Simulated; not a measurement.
```xyz
4
Lattice="3.038 0.000 0.000 -1.519 2.631 0.000 0.000 0.000 6.862" Properties=species:S:1:pos:R:3 pbc="T T T" subject="AgF (model cell, started as NiAs type): relaxing the cell for a phonon run" method="DFT PBEsol, scalar-relativistic, plane waves, PAW" program="unnamed code" settings_of_one_run="cutoff 420 eV, 15×15×6 k-mesh, Methfessel-Paxton occupations, smearing width 0.2 eV" cost="4 runs, 18 s in all on 4 threads of Intel Xeon 6975P-C (Granite Rapids), shared host (the runs of this entry)" notes="The structure was built from a prototype and need not be the compound’s stable phase. The starting cell was built on a prototype and not taken from a measurement, so the phase need not exist." space_group_after_relaxation_within_0p01_a="P6_3/mmc" lattice_constant_a="3.038 Å" lattice_constant_b="3.038 Å" lattice_constant_c="6.862 Å" volume_per_atom="13.7 Å³"
Ag    0.000    0.000    0.000
Ag    0.000    0.000    3.431
F     0.000    1.754    1.715
F     1.519    0.877    5.146
```

[Logs are printed without paths, hosts, clocks, repeated set-up lines and the standing remarks that a program may print on its own settings, such as how far it seeks lower states.]

[Hosts, paths, dates, database ids (printed as entryN), source tags and the programs' standing remarks are cut or masked in the printed files.]
